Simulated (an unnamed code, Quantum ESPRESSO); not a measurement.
# Gate doping of 1T-SnO2, 1 layer, part 2 of 7

Aim: where the induced charge goes and how the bands change when 1T-SnO2, 1 layer is doped by a gate.

Quantum ESPRESSO 7.5; plane-wave DFT, LDA, GBRV ultrasoft pseudopotentials; geometry by the unnamed code with PAW datasets.

So far: The structure; Geometry from the unnamed code.

### 3. Self-consistent run: neutral sheet, no gate

The neutral sheet is the reference for densities and bands.

Level of this step: plane-wave DFT, LDA, GBRV ultrasoft pseudopotentials (Quantum ESPRESSO 7.5).

g0.in

```
&control
  prefix = 'g0'
  outdir = './out'
  pseudo_dir = './pseudo'
  calculation = 'scf'
  tprnfor = .true.
  tefield = .true.
  dipfield = .true.
/
&system
  ibrav = 0
  nat = 3
  ntyp = 2
  ecutwfc = 40
  ecutrho = 200
  occupations = 'smearing'
  smearing = 'fd'
  degauss = 0.004
  edir = 3
  emaxpos = 0.231812
  eopreg = 0.01
  eamp = 0.0
  nbnd = 19
/
&electrons
  conv_thr = 1e-07
  mixing_beta = 0.4
  electron_maxstep = 120
  mixing_mode = 'local-TF'
/
ATOMIC_SPECIES
  O   15.9990  o_lda_v1.2.uspp.F.UPF
  Sn  118.7100  sn_lda_v1.4.uspp.F.UPF
CELL_PARAMETERS angstrom
  3.22729149304349 0.00000000000000 0.00000000000000
  -1.61364574652175 2.79491641839308 -0.00000000000000
  0.00000000000000 -0.00000000000000 23.78885438200000
ATOMIC_POSITIONS crystal
  O   0.666666666667 0.333333333333 0.457476550717
  Sn  0.000000000000 -0.000000000000 0.499999996073
  O   0.333333333333 0.666666666667 0.542523453210
K_POINTS automatic
  12 12 1 0 0 0
```

Launch:

```bash
> OMP_NUM_THREADS=1 mpirun -n 4 pw.x -nk 4 -in g0.in > g0.out
```

The log of the run:

```text
Program PWSCF v.7.5 starts
[citation notice left out]

     Parallel version (MPI & OpenMP), running on       4 processor cores
     Number of MPI processes:                 4
     Threads/MPI process:                     1

     MPI processes distributed on     1 nodes
[...]
Current dimensions of program PWSCF are:
     Max number of different atomic species (ntypx) = 10
     Max number of k-points (npk) =  40000
     Max angular momentum in pseudopotentials (lmaxx) =  4
     Presently no symmetry can be used with electric field

     K-points division:     npool     =       4
     Subspace diagonalization in iterative solution of the eigenvalue problem:
     a serial algorithm will be used

     G-vector sticks info
     --------------------
     sticks:   dense  smooth     PW     G-vecs:    dense   smooth      PW
     Sum         511     421    139                69269    49609    9687

     Using Slab Decomposition

     bravais-lattice index     =            0
     lattice parameter (alat)  =       6.0987  a.u.
     unit-cell volume          =    1448.0286 (a.u.)^3
     number of atoms/cell      =            3
     number of atomic types    =            2
     number of electrons       =        26.00
     number of Kohn-Sham states=           19
     kinetic-energy cutoff     =      40.0000  Ry
     charge density cutoff     =     200.0000  Ry
     scf convergence threshold =      1.0E-07
     mixing beta               =       0.4000
     number of iterations used =            8  local-TF  mixing
     Exchange-correlation=  SLA  PZ   NOGX NOGC
                           (   1   1   0   0   0   0   0)

     celldm(1)=   6.098697  celldm(2)=   0.000000  celldm(3)=   0.000000
     celldm(4)=   0.000000  celldm(5)=   0.000000  celldm(6)=   0.000000

     crystal axes: (cart. coord. in units of alat)
               a(1) = (   1.000000   0.000000   0.000000 )
               a(2) = (  -0.500000   0.866025  -0.000000 )
               a(3) = (   0.000000  -0.000000   7.371151 )

     reciprocal axes: (cart. coord. in units 2 pi/alat)
               b(1) = (  1.000000  0.577350  0.000000 )
               b(2) = ( -0.000000  1.154701  0.000000 )
               b(3) = ( -0.000000  0.000000  0.135664 )

     PseudoPot. # 1 for O  read from file:
     ./pseudo/o_lda_v1.2.uspp.F.UPF
     Pseudo is Ultrasoft + core correction, Zval =  6.0
     Generated by new atomic code, or converted to UPF format
     Using radial grid of  737 points,  5 beta functions with:
                l(1) =   0
                l(2) =   0
                l(3) =   1
                l(4) =   1
                l(5) =   2
     Q(r) pseudized with  8 coefficients,  rinner =    0.900   0.900   0.900
                                                       0.900   0.900

     PseudoPot. # 2 for Sn read from file:
     ./pseudo/sn_lda_v1.4.uspp.F.UPF
     Pseudo is Ultrasoft + core correction, Zval = 14.0
     Generated by new atomic code, or converted to UPF format
     Using radial grid of  891 points,  6 beta functions with:
                l(1) =   0
                l(2) =   0
                l(3) =   1
                l(4) =   1
                l(5) =   2
                l(6) =   2
     Q(r) pseudized with  8 coefficients,  rinner =    1.350   1.350   1.350
                                                       1.350   1.350

     atomic species   valence    mass     pseudopotential
     O                 6.00    15.99900     O ( 1.00)
     Sn               14.00   118.71000     Sn( 1.00)

     No symmetry found

   Cartesian axes

     site n.     atom                  positions (alat units)
         1        O      tau(   1) = (   0.5000000   0.2886751   3.3721289  )
         2        Sn     tau(   2) = (   0.0000000   0.0000000   3.6855757  )
         3        O      tau(   3) = (  -0.0000000   0.5773503   3.9990225  )

     number of k points=    74  Fermi-Dirac smearing, width (Ry)=  0.0040
                       cart. coord. in units 2pi/alat
        k(    1) = (   0.0000000   0.0000000   0.0000000), wk =   0.0138889
        k(    2) = (   0.0000000   0.0962250   0.0000000), wk =   0.0277778
        k(    3) = (   0.0000000   0.1924501   0.0000000), wk =   0.0277778
        k(    4) = (   0.0000000   0.2886751   0.0000000), wk =   0.0277778
        k(    5) = (   0.0000000   0.3849002   0.0000000), wk =   0.0277778
        k(    6) = (   0.0000000   0.4811252   0.0000000), wk =   0.0277778
        k(    7) = (   0.0000000  -0.5773503   0.0000000), wk =   0.0138889
        k(    8) = (   0.0833333   0.0481125   0.0000000), wk =   0.0277778
        k(    9) = (   0.0833333   0.1443376   0.0000000), wk =   0.0277778
        k(   10) = (   0.0833333   0.2405626   0.0000000), wk =   0.0277778
[...]
k(   74) = (  -0.5000000  -0.8660254   0.0000000), wk =   0.0138889

     Dense  grid:    69269 G-vectors     FFT dimensions: (  27,  27, 216)

     Smooth grid:    49609 G-vectors     FFT dimensions: (  25,  25, 192)

     Initial potential from superposition of free atoms

     starting charge      25.0000, renormalised to      26.0000

     negative rho (up, down):  3.511E-04 0.000E+00

     Adding external electric field

     Computed dipole along edir(3) :
        Dipole                0.0000 Ry au,          0.0000 Debye
        Dipole field          0.0000 Ry au,

        Potential amp.       -0.0000 Ry
        Total length         44.5049 bohr

     Starting wfcs are   17 randomized atomic wfcs +    2 random wfcs

     Self-consistent Calculation

     iteration #  1     ecut=    40.00 Ry     beta= 0.40
     Davidson diagonalization with overlap
     ethr =  1.00E-02,  avg # of iterations =  9.0

     negative rho (up, down):  2.204E-03 0.000E+00

     Adding external electric field

     Computed dipole along edir(3) :
        Dipole                0.0171 Ry au,          0.0434 Debye
        Dipole field          0.0001 Ry au,

        Potential amp.       -0.0132 Ry
        Total length         44.5049 bohr

     total energy              =    -223.61534508 Ry
     estimated scf accuracy    <       0.79165473 Ry

     iteration #  2     ecut=    40.00 Ry     beta= 0.40
[...]
negative rho (up, down):  1.550E-02 0.000E+00

[...]
iteration # 10     ecut=    40.00 Ry     beta= 0.40
[...]
negative rho (up, down):  8.928E-03 0.000E+00

[...]
Dipole                0.1102 Ry au,          0.2801 Debye
[...]
total energy              =    -223.49695725 Ry
     estimated scf accuracy    <       0.00487804 Ry

     iteration # 11     ecut=    40.00 Ry     beta= 0.40
[...]
negative rho (up, down):  5.738E-03 0.000E+00

[...]
Dipole                0.0288 Ry au,          0.0731 Debye
[...]
total energy              =    -223.49676761 Ry
     estimated scf accuracy    <       0.00087401 Ry

     iteration # 12     ecut=    40.00 Ry     beta= 0.40
[...]
c_bands:  1 eigenvalues not converged
     c_bands:  1 eigenvalues not converged
     c_bands:  1 eigenvalues not converged
[...]
negative rho (up, down):  6.975E-03 0.000E+00

[...]
Dipole                0.0217 Ry au,          0.0552 Debye
[...]
total energy              =    -223.49712930 Ry
     estimated scf accuracy    <       0.00136399 Ry

     iteration # 13     ecut=    40.00 Ry     beta= 0.40
[...]
c_bands:  1 eigenvalues not converged
     c_bands:  1 eigenvalues not converged
[...]
negative rho (up, down):  3.227E-03 0.000E+00

[...]
Dipole                0.0094 Ry au,          0.0239 Debye
[...]
total energy              =    -223.49664855 Ry
     estimated scf accuracy    <       0.00079743 Ry

     iteration # 14     ecut=    40.00 Ry     beta= 0.40
[...]
negative rho (up, down):  2.296E-03 0.000E+00

[...]
Dipole                0.0058 Ry au,          0.0146 Debye
[...]
total energy              =    -223.49677483 Ry
     estimated scf accuracy    <       0.00003235 Ry

     iteration # 15     ecut=    40.00 Ry     beta= 0.40
[...]
negative rho (up, down):  1.240E-03 0.000E+00

[...]
Dipole                0.0067 Ry au,          0.0171 Debye
[...]
total energy              =    -223.49676130 Ry
     estimated scf accuracy    <       0.00001639 Ry

     iteration # 16     ecut=    40.00 Ry     beta= 0.40
[...]
negative rho (up, down):  7.321E-04 0.000E+00

[...]
Dipole                0.0050 Ry au,          0.0128 Debye
[...]
total energy              =    -223.49675766 Ry
     estimated scf accuracy    <       0.00000686 Ry

     iteration # 17     ecut=    40.00 Ry     beta= 0.40
[...]
negative rho (up, down):  4.145E-04 0.000E+00

[...]
Dipole                0.0017 Ry au,          0.0042 Debye
[...]
total energy              =    -223.49675507 Ry
     estimated scf accuracy    <       0.00000335 Ry

     iteration # 18     ecut=    40.00 Ry     beta= 0.40
[...]
negative rho (up, down):  3.811E-04 0.000E+00

[...]
Dipole                0.0007 Ry au,          0.0017 Debye
[...]
total energy              =    -223.49675497 Ry
     estimated scf accuracy    <       0.00000054 Ry

     iteration # 19     ecut=    40.00 Ry     beta= 0.40
[...]
negative rho (up, down):  3.088E-04 0.000E+00

[...]
Dipole               -0.0006 Ry au,         -0.0015 Debye
[...]
total energy              =    -223.49675505 Ry
     estimated scf accuracy    <       0.00000011 Ry

     iteration # 20     ecut=    40.00 Ry     beta= 0.40
[...]
negative rho (up, down):  2.961E-04 0.000E+00

[...]
Dipole                0.0004 Ry au,          0.0009 Debye
[...]
End of self-consistent calculation

          k = 0.0000 0.0000 0.0000 (  6163 PWs)   bands (ev):

   -25.5259 -25.3360 -25.3360 -25.1295 -25.1295 -23.3194 -21.5091  -9.3068
    -6.9596  -6.9596  -6.5049  -6.5049  -6.3531  -3.2803  -0.1902   2.4682
     2.5602   2.8780   3.3909

          k = 0.0000 0.0962 0.0000 (  6163 PWs)   bands (ev):

   -25.5002 -25.3855 -25.3205 -25.1458 -25.1303 -23.2693 -21.4037  -9.4567
    -7.3287  -7.1550  -6.7433  -6.4119  -6.1367  -2.9296   0.0608   2.5833
     2.6954   2.9801   3.5236

          k = 0.0000 0.1925 0.0000 (  6159 PWs)   bands (ev):

   -25.5604 -25.3973 -25.2816 -25.1740 -25.1284 -23.1134 -21.1349  -9.9299
    -8.0410  -7.5425  -6.9551  -6.2959  -6.0036  -2.1474   0.6443   2.8616
     3.1021   3.2583   3.9221

          k = 0.0000 0.2887 0.0000 (  6167 PWs)   bands (ev):

   -25.7509 -25.3113 -25.2437 -25.1910 -25.1097 -22.8525 -20.8074 -10.6479
    -8.7507  -7.9685  -7.0512  -6.2234  -5.9316  -1.3396   1.1455   3.0700
     3.7591   3.8078   4.2593

          k = 0.0000 0.3849 0.0000 (  6188 PWs)   bands (ev):

   -25.9283 -25.2753 -25.2294 -25.1604 -25.0661 -22.5247 -20.5284 -11.3728
    -9.3675  -8.3439  -7.0292  -6.1847  -5.8992  -0.8011   1.3208   3.5602
     4.5870   4.7152   4.9597

          k = 0.0000 0.4811 0.0000 (  6200 PWs)   bands (ev):

   -26.0489 -25.2816 -25.2292 -25.1104 -25.0232 -22.2269 -20.3670 -11.8887
    -9.8004  -8.5992  -6.9649  -6.1669  -5.8975  -0.6121   1.4309   4.1813
     5.3851   5.8110   6.0016

[...]
the Fermi energy is    -4.5095 ev

!    total energy              =    -223.49675506 Ry
     estimated scf accuracy    <       0.00000004 Ry
     smearing contrib. (-TS)   =      -0.00000000 Ry
     internal energy E=F+TS    =    -223.49675506 Ry

     The total energy is F=E-TS. E is the sum of the following terms:
     one-electron contribution =   -1584.05113324 Ry
     hartree contribution      =     798.40455827 Ry
     xc contribution           =     -56.86966948 Ry
     ewald contribution        =     619.01948939 Ry
     electric field correction =       0.00000000 Ry

     convergence has been achieved in  20 iterations

     negative rho (up, down):  2.961E-04 0.000E+00

     Forces acting on atoms (cartesian axes, Ry/au):

     atom    1 type  1   force =     0.00000036    0.00000020    0.02291590
     atom    2 type  2   force =    -0.00000066   -0.00000079    0.00038406
     atom    3 type  1   force =     0.00000030    0.00000059   -0.02329997

     Total force =     0.032683     Total SCF correction =     0.000987

[...]
=------------------------------------------------------------------------------=
   JOB DONE.
=------------------------------------------------------------------------------=
```

Hardware: 4 MPI ranks of Arm Neoverse V1, shared host.

Read from the output:

| Quantity | Value |
| --- | --- |
| free energy | -3040.8283 eV |
| Fermi energy | -4.510 eV |
| dipole along the normal | 1.87e-4 e·Å |
| valence top, on the run's zero | -5.774 eV |
| conduction bottom, on the run's zero | -3.280 eV |
| gap by band count | 2.494 eV |

The run needed 20 iterations to bring the estimated error under 1e-07 Ry.

### 4. Valence density

The density shows how far the electrons spill into the vacuum.

g0.rho.in

```
&inputpp
  prefix = 'g0'
  outdir = './out'
  filplot = 'g0.rho.dat'
  plot_num = 0
/
```

Launch:

```bash
> OMP_NUM_THREADS=1 mpirun -n 4 pp.x -in g0.rho.in > g0.rho.out
```

The log of the run:

```text
[banner, memory and clock lines left out]
Program POST-PROC v.7.5 starts

          URL

     ./out/g0.save/

     IMPORTANT: XC functional enforced from input :
     Exchange-correlation= PZ
                           (   1   1   0   0   0   0   0)
     Any further DFT definition will be discarded
     Please, verify this is what you really want

     negative rho (up, down):  2.961E-04 0.000E+00

     Adding external electric field

     Computed dipole along edir(3) :
        Dipole                0.0004 Ry au,          0.0009 Debye
        Dipole field          0.0000 Ry au,

        Potential amp.       -0.0003 Ry
        Total length         44.5049 bohr

     Calling punch_plot, plot_num =   0
     Writing data to file  g0.rho.dat
     Message from routine chdens:
     namelist plot not found or invalid, exiting
```

Read from the output:

```
electrons by integration : 26.00 e
```

Mean over planes. Table of valence density, planar mean by z:

```tsv
z (Å)	valence density, planar mean (e/Å³)
8	6.3e-5
9	0.00208
10	0.0800
11	0.854
12	1.40
13	0.799
14	0.0362
15	9.8e-4
16	3.0e-5
```

Valence density in the ca plane at fractional y = 0.333, with atoms of O within 0.2 Å of it. It is the smooth field of the valence electrons, not physical close to the nuclei.

Ten steps, logarithmic in the rise over the least value, from '0' (0.0 e/Å³) to '9' (6.6 e/Å³), each cell a mean:
```
00000000000000000013555432221000000000000000
00000000000000000136897532110000000000000000
00000000000000000136998531100000000000000000
00000000000000000025887532110000000000000000
00000000000000000013454433221000000000000000
00000000000000000001233444432100000000000000
00000000000000000000123454442100000000000000
00000000000000000001233444432100000000000000
```
Columns run along c (16.0 Å, from fractional 0.14 to 0.82 of the cell), rows up along a (3.2 Å). Atoms in or near the plane, at fractional coordinates: O at (0.46, 0.67).

### 5. Electrostatic potential

The neutral sheet's potential is written as the reference.

g0.pot.in

```
&inputpp
  prefix = 'g0'
  outdir = './out'
  filplot = 'g0.pot.dat'
  plot_num = 11
/
```

Launch:

```bash
> OMP_NUM_THREADS=1 mpirun -n 4 pp.x -in g0.pot.in > g0.pot.out
```

(Part 2 of 7 ends here.)

[Logs are printed without paths, hosts, clocks, repeated set-up lines and the standing remarks that a program may print on its own settings, such as how far it seeks lower states.]

[Hosts, paths, dates, database ids (printed as entryN), source tags and the programs' standing remarks are cut or masked in the printed files.]

[Maps of the electrostatic potential energy from the unnamed code leave out the sawtooth potential of an applied field or a dipole correction, so their vacuum need not be flat; planar profiles and work functions include it.]
